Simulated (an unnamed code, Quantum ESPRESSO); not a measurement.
# Ballistic transmission: Al(111) with one reversed stacking step (an intrinsic fault), part 2 of 4

Aim: the zero-bias transmission with pwcond for this junction: Al(111) with one reversed stacking step (an intrinsic fault).

Quantum ESPRESSO 7.5; plane-wave DFT, PBE, GBRV ultrasoft pseudopotentials; cross-check by the unnamed code with PAW datasets.

So far. Step 2 (Self-consistent run): The run needed 42 iterations to bring the estimated error under 1e-07 Ry; the largest force on any atom, held or free, is 0.03 eV/Å.

## Step 3: Transmission with pwcond.x

Level of this step: transmission by pwcond, lead and junction from one cell; plane-wave DFT, PBE, GBRV ultrasoft pseudopotentials (Quantum ESPRESSO).

prefixt takes both regions from one run: the lead from 0 to bdl, the scattering region from bdl to bds (units of alat). ikind = 1 puts the same lead on both sides. The program's T_tot counts both spins in a run without spin; the tables below give T per spin.

Contents of cond.in:

```
&inputcond
  outdir = './out'
  prefixt = 'scf'
  tran_file = 'cond.dat'
  bdl = 2.4494897419
  bds = 16.3299316184
  ikind = 1
  ewind = 4.0
  epsproj = 1e-05
  nz1 = 7
  energy0 = 0.4
  denergy = -0.4
/
19
  0.00000000 0.00000000 0.00694444
  0.00000000 0.08333333 0.04166667
  0.00000000 0.16666667 0.04166667
  0.00000000 0.25000000 0.04166667
  0.00000000 0.33333333 0.04166667
  0.00000000 0.41666667 0.04166667
  0.00000000 0.50000000 0.02083333
  0.08333333 0.16666667 0.04166667
  0.08333333 0.25000000 0.08333333
  0.08333333 0.33333333 0.08333333
  0.08333333 0.41666667 0.08333333
  0.08333333 0.50000000 0.08333333
  0.16666667 0.33333333 0.04166667
  0.16666667 0.41666667 0.08333333
  0.16666667 0.50000000 0.08333333
  0.16666667 0.58333333 0.04166667
  0.25000000 0.50000000 0.04166667
  0.25000000 0.58333333 0.08333333
  0.33333333 0.66666667 0.01388889
3
```

Launch:

```console
OMP_NUM_THREADS=1 mpirun -n 2 pwcond.x -in cond.in > cond.out
```

The log of the run:

```text
[banner, memory and clock lines left out]
Program PWCOND v.7.5 starts

          URL

     ./out/scf.save/

     IMPORTANT: XC functional enforced from input :
     Exchange-correlation= PBE
                           (   1   4   3   4   0   0   0)
     Any further DFT definition will be discarded
     Please, verify this is what you really want

     Reading collected, re-writing distributed wavefunctions

===== INPUT FILE containing all the regions =====

     GEOMETRY:

     lattice parameter (alat)  =       5.3984  a.u.
     the volume                =    2224.9010 (a.u.)^3
     the cross section         =      25.2384 (a.u.)^2
     l of the unit cell        =      16.3299 (alat)
     number of atoms/cell      =           20
     number of atomic types    =            1

     crystal axes: (cart. coord. in units of alat)
               a(1) = (  1.0000  0.0000  0.0000 )
               a(2) = (  0.5000  0.8660  0.0000 )
               a(3) = (  0.0000  0.0000 16.3299 )

   Cartesian axes

     site n.     atom                  positions (alat units)
          1        Al     tau(  1)=(  0.0000  0.0000 16.3299  )
          2        Al     tau(  2)=(  0.5000  0.2887  0.8165  )
          3        Al     tau(  3)=(  1.0000  0.5774  1.6330  )
          4        Al     tau(  4)=(  0.0000  0.0000  2.4495  )
          5        Al     tau(  5)=(  0.5000  0.2887  3.2660  )
          6        Al     tau(  6)=(  1.0000  0.5774  4.0825  )
          7        Al     tau(  7)=(  0.0000  0.0000  4.8990  )
          8        Al     tau(  8)=(  0.5000  0.2887  5.7155  )
          9        Al     tau(  9)=(  1.0000  0.5774  6.5320  )
         10        Al     tau( 10)=(  0.5000  0.2887  7.3485  )
         11        Al     tau( 11)=(  1.0000  0.5774  8.1650  )
         12        Al     tau( 12)=(  0.0000  0.0000  8.9815  )
         13        Al     tau( 13)=(  0.5000  0.2887  9.7980  )
         14        Al     tau( 14)=(  1.0000  0.5774 10.6145  )
         15        Al     tau( 15)=(  0.0000  0.0000 11.4310  )
         16        Al     tau( 16)=(  0.5000  0.2887 12.2474  )
         17        Al     tau( 17)=(  1.0000  0.5774 13.0639  )
         18        Al     tau( 18)=(  0.0000  0.0000 13.8804  )
         19        Al     tau( 19)=(  0.5000  0.2887 14.6969  )
         20        Al     tau( 20)=(  1.0000  0.5774 15.5134  )

     nr1s                      =           24
     nr2s                      =           24
     nr3s                      =          360
     nr1sx                     =           24
     nr2sx                     =           24
     nr3sx                     =          360
     nr1                       =           25
     nr2                       =           25
     nr3                       =          400
     nr1x                      =           25
     nr2x                      =           25
     nr3x                      =          400

 _______________________________
  Radii of nonlocal spheres:

     type       ibeta     ang. mom.          radius (alat units)
       Al         1         0                    0.3554
       Al         2         1                    0.3554
       Al         3         2                    0.3554
----- General information -----

--- T calc. with identical leads (ikind=1) ---

     nrx                       =           24
     nry                       =           24
     nz1                       =            7

     energy0               =         4.0E-01
     denergy               =        -4.0E-01
     nenergy               =          3
     ecut2d                =         4.0E+01
     ewind                 =         4.0E+00
     epsproj               =         1.0E-05

     number of k_|| points=   19
                       cryst. coord.
        k(    1) = (   0.0000000   0.0000000), wk =   0.0069444
        k(    2) = (   0.0000000   0.0833333), wk =   0.0416667
        k(    3) = (   0.0000000   0.1666667), wk =   0.0416667
        k(    4) = (   0.0000000   0.2500000), wk =   0.0416667
        k(    5) = (   0.0000000   0.3333333), wk =   0.0416667
        k(    6) = (   0.0000000   0.4166667), wk =   0.0416667
        k(    7) = (   0.0000000   0.5000000), wk =   0.0208333
        k(    8) = (   0.0833333   0.1666667), wk =   0.0416667
        k(    9) = (   0.0833333   0.2500000), wk =   0.0833333
        k(   10) = (   0.0833333   0.3333333), wk =   0.0833333
        k(   11) = (   0.0833333   0.4166667), wk =   0.0833333
        k(   12) = (   0.0833333   0.5000000), wk =   0.0833333
        k(   13) = (   0.1666667   0.3333333), wk =   0.0416667
        k(   14) = (   0.1666667   0.4166667), wk =   0.0833333
        k(   15) = (   0.1666667   0.5000000), wk =   0.0833333
        k(   16) = (   0.1666667   0.5833333), wk =   0.0416667
        k(   17) = (   0.2500000   0.5000000), wk =   0.0416667
        k(   18) = (   0.2500000   0.5833333), wk =   0.0833333
        k(   19) = (   0.3333333   0.6666667), wk =   0.0138889
----- Information about left/right lead -----

     nocros                   =            9
     noins                    =           18
     norb                     =           36
     norbf                    =          162
     nrz                      =           54

      iorb      type   ibeta   ang. mom.   m       position (alat)
        1        1       1        0        1   taunew(   1)=(  0.0000  0.0000  0.0000)
        2        1       2        1        1   taunew(   2)=(  0.0000  0.0000  0.0000)
        3        1       2        1        2   taunew(   3)=(  0.0000  0.0000  0.0000)
        4        1       2        1        3   taunew(   4)=(  0.0000  0.0000  0.0000)
        5        1       3        2        1   taunew(   5)=(  0.0000  0.0000  0.0000)
        6        1       3        2        2   taunew(   6)=(  0.0000  0.0000  0.0000)
        7        1       3        2        3   taunew(   7)=(  0.0000  0.0000  0.0000)
        8        1       3        2        4   taunew(   8)=(  0.0000  0.0000  0.0000)
        9        1       3        2        5   taunew(   9)=(  0.0000  0.0000  0.0000)
       10        1       1        0        1   taunew(  10)=(  0.5000  0.2887  0.8165)
       11        1       2        1        1   taunew(  11)=(  0.5000  0.2887  0.8165)
       12        1       2        1        2   taunew(  12)=(  0.5000  0.2887  0.8165)
       13        1       2        1        3   taunew(  13)=(  0.5000  0.2887  0.8165)
       14        1       3        2        1   taunew(  14)=(  0.5000  0.2887  0.8165)
       15        1       3        2        2   taunew(  15)=(  0.5000  0.2887  0.8165)
       16        1       3        2        3   taunew(  16)=(  0.5000  0.2887  0.8165)
[...]
114        1       3        2        2   taunew( 114)=(  0.5000  0.2887  9.7980)
      115        1       3        2        3   taunew( 115)=(  0.5000  0.2887  9.7980)
      116        1       3        2        4   taunew( 116)=(  0.5000  0.2887  9.7980)
      117        1       3        2        5   taunew( 117)=(  0.5000  0.2887  9.7980)
      118        1       1        0        1   taunew( 118)=(  1.0000  0.5774 10.6145)
      119        1       2        1        1   taunew( 119)=(  1.0000  0.5774 10.6145)
      120        1       2        1        2   taunew( 120)=(  1.0000  0.5774 10.6145)
      121        1       2        1        3   taunew( 121)=(  1.0000  0.5774 10.6145)
      122        1       3        2        1   taunew( 122)=(  1.0000  0.5774 10.6145)
      123        1       3        2        2   taunew( 123)=(  1.0000  0.5774 10.6145)
      124        1       3        2        3   taunew( 124)=(  1.0000  0.5774 10.6145)
      125        1       3        2        4   taunew( 125)=(  1.0000  0.5774 10.6145)
      126        1       3        2        5   taunew( 126)=(  1.0000  0.5774 10.6145)
      127        1       1        0        1   taunew( 127)=(  0.0000  0.0000 11.4310)
      128        1       2        1        1   taunew( 128)=(  0.0000  0.0000 11.4310)
      129        1       2        1        2   taunew( 129)=(  0.0000  0.0000 11.4310)
      130        1       2        1        3   taunew( 130)=(  0.0000  0.0000 11.4310)
      131        1       3        2        1   taunew( 131)=(  0.0000  0.0000 11.4310)
      132        1       3        2        2   taunew( 132)=(  0.0000  0.0000 11.4310)
      133        1       3        2        3   taunew( 133)=(  0.0000  0.0000 11.4310)
      134        1       3        2        4   taunew( 134)=(  0.0000  0.0000 11.4310)
      135        1       3        2        5   taunew( 135)=(  0.0000  0.0000 11.4310)
      136        1       1        0        1   taunew( 136)=(  0.5000  0.2887 12.2474)
      137        1       2        1        1   taunew( 137)=(  0.5000  0.2887 12.2474)
      138        1       2        1        2   taunew( 138)=(  0.5000  0.2887 12.2474)
      139        1       2        1        3   taunew( 139)=(  0.5000  0.2887 12.2474)
      140        1       3        2        1   taunew( 140)=(  0.5000  0.2887 12.2474)
      141        1       3        2        2   taunew( 141)=(  0.5000  0.2887 12.2474)
      142        1       3        2        3   taunew( 142)=(  0.5000  0.2887 12.2474)
      143        1       3        2        4   taunew( 143)=(  0.5000  0.2887 12.2474)
      144        1       3        2        5   taunew( 144)=(  0.5000  0.2887 12.2474)
      145        1       1        0        1   taunew( 145)=(  1.0000  0.5774 13.0639)
      146        1       2        1        1   taunew( 146)=(  1.0000  0.5774 13.0639)
      147        1       2        1        2   taunew( 147)=(  1.0000  0.5774 13.0639)
      148        1       2        1        3   taunew( 148)=(  1.0000  0.5774 13.0639)
      149        1       3        2        1   taunew( 149)=(  1.0000  0.5774 13.0639)
      150        1       3        2        2   taunew( 150)=(  1.0000  0.5774 13.0639)
      151        1       3        2        3   taunew( 151)=(  1.0000  0.5774 13.0639)
      152        1       3        2        4   taunew( 152)=(  1.0000  0.5774 13.0639)
      153        1       3        2        5   taunew( 153)=(  1.0000  0.5774 13.0639)
      154        1       1        0        1   taunew( 154)=(  0.0000  0.0000 13.8804)
      155        1       2        1        1   taunew( 155)=(  0.0000  0.0000 13.8804)
      156        1       2        1        2   taunew( 156)=(  0.0000  0.0000 13.8804)
      157        1       2        1        3   taunew( 157)=(  0.0000  0.0000 13.8804)
      158        1       3        2        1   taunew( 158)=(  0.0000  0.0000 13.8804)
      159        1       3        2        2   taunew( 159)=(  0.0000  0.0000 13.8804)
      160        1       3        2        3   taunew( 160)=(  0.0000  0.0000 13.8804)
      161        1       3        2        4   taunew( 161)=(  0.0000  0.0000 13.8804)
      162        1       3        2        5   taunew( 162)=(  0.0000  0.0000 13.8804)
 ngper, shell number =           85          11
 ngper, n2d =           85          63
---  E-Ef =    0.4000000  k =    0.0000000   0.0000000
---  ie =          1  ik =          1
 Nchannels of the left tip =            1
 Right moving states:
   k1(2pi/a)   k2(2pi/a)   E-Ef (eV)
   0.0088088   0.0000003   0.4000000
 Left moving states:
   k1(2pi/a)   k2(2pi/a)   E-Ef (eV)
  -0.0088088   0.0000003   0.4000000

 to transmit
 Band j to band i transmissions and reflections:
    j         i     |T_ij|^2    |R_ij|^2

    1 -->     1     1.00000     0.00000
   Total T_j, R_j =    1.00000  0.00000

E-Ef(ev), T(x2 spins) =    0.4000000   1.9999955
---  E-Ef =    0.0000000  k =    0.0000000   0.0000000
---  ie =          2  ik =          1
 Nchannels of the left tip =            1
 Right moving states:
   k1(2pi/a)   k2(2pi/a)   E-Ef (eV)
  -0.0269914   0.0000003   0.0000000
 Left moving states:
   k1(2pi/a)   k2(2pi/a)   E-Ef (eV)
   0.0269914   0.0000003   0.0000000

 to transmit
 Band j to band i transmissions and reflections:
    j         i     |T_ij|^2    |R_ij|^2

    1 -->     1     1.00000     0.00000
   Total T_j, R_j =    1.00000  0.00000

E-Ef(ev), T(x2 spins) =    0.0000000   1.9999986
---  E-Ef =   -0.4000000  k =    0.0000000   0.0000000
---  ie =          3  ik =          1
 Nchannels of the left tip =            1
 Right moving states:
   k1(2pi/a)   k2(2pi/a)   E-Ef (eV)
  -0.0633446   0.0000003  -0.4000000
 Left moving states:
   k1(2pi/a)   k2(2pi/a)   E-Ef (eV)
   0.0633446   0.0000003  -0.4000000

 to transmit
 Band j to band i transmissions and reflections:
    j         i     |T_ij|^2    |R_ij|^2

    1 -->     1     1.00000     0.00000
   Total T_j, R_j =    1.00000  0.00000

E-Ef(ev), T(x2 spins) =   -0.4000000   1.9999985
 ngper, shell number =           85          47
 ngper, n2d =           85          67
[... further energies and points left out ...]
---  E-Ef =    0.4000000  k =    0.3333333   0.6666667
---  ie =          1  ik =         19
 Nchannels of the left tip =            3
 Right moving states:
   k1(2pi/a)   k2(2pi/a)   E-Ef (eV)
   0.0954478   0.0000001   0.4000000
   0.0955779   0.0000001   0.4000000
   0.0955779   0.0000001   0.4000000
 Left moving states:
   k1(2pi/a)   k2(2pi/a)   E-Ef (eV)
  -0.0954477   0.0000001   0.4000000
  -0.0955619   0.0000012   0.4000000
  -0.0955779   0.0000001   0.4000000

 to transmit
 Band j to band i transmissions and reflections:
    j         i     |T_ij|^2    |R_ij|^2

    1 -->     1     0.47464     0.52531
    1 -->     2     0.00000     0.00004
    1 -->     3     0.00000     0.00001
   Total T_j, R_j =    0.47464  0.52536

    2 -->     1     0.00000     0.00002
    2 -->     2     0.47488     0.00466
    2 -->     3     0.00010     0.52035
   Total T_j, R_j =    0.47498  0.52502

    3 -->     1     0.00000     0.00003
    3 -->     2     0.00010     0.71144
    3 -->     3     0.28394     0.00449
   Total T_j, R_j =    0.28404  0.71596

E-Ef(ev), T(x2 spins) =    0.4000000   2.4673158
---  E-Ef =    0.0000000  k =    0.3333333   0.6666667
---  ie =          2  ik =         19
 Nchannels of the left tip =            0
 Right moving states:
   k1(2pi/a)   k2(2pi/a)   E-Ef (eV)
 Left moving states:
   k1(2pi/a)   k2(2pi/a)   E-Ef (eV)

 to transmit
          E-Ef(ev), T =    0.0000000   0.0000000
---  E-Ef =   -0.4000000  k =    0.3333333   0.6666667
---  ie =          3  ik =         19
 Nchannels of the left tip =            0
 Right moving states:
   k1(2pi/a)   k2(2pi/a)   E-Ef (eV)
 Left moving states:
   k1(2pi/a)   k2(2pi/a)   E-Ef (eV)

 to transmit
          E-Ef(ev), T =   -0.4000000   0.0000000
   T_tot     0.40000      0.24861E+01
   T_tot     0.00000      0.24667E+01
   T_tot    -0.40000      0.23408E+01

Note: The following floating-point exceptions are signalling: IEEE_UNDERFLOW_FLAG
Note: The following floating-point exceptions are signalling: IEEE_UNDERFLOW_FLAG
```

Hardware: 2 MPI ranks of Arm Neoverse V2, shared host.

The run finished, but its numbers are not taken as the system's. The fault: channel counts that differ from the second code's on over 12 % of the mesh's weight.

(Continued in part 3 of 4.)

[Logs are printed without paths, hosts, clocks, repeated set-up lines and the standing remarks that a program may print on its own settings, such as how far it seeks lower states.]

[Hosts, paths, dates, database ids (printed as entryN), source tags and the programs' standing remarks are cut or masked in the printed files.]

[Maps of the electrostatic potential energy from the unnamed code leave out the sawtooth potential of an applied field or a dipole correction, so their vacuum need not be flat; planar profiles and work functions include it.]
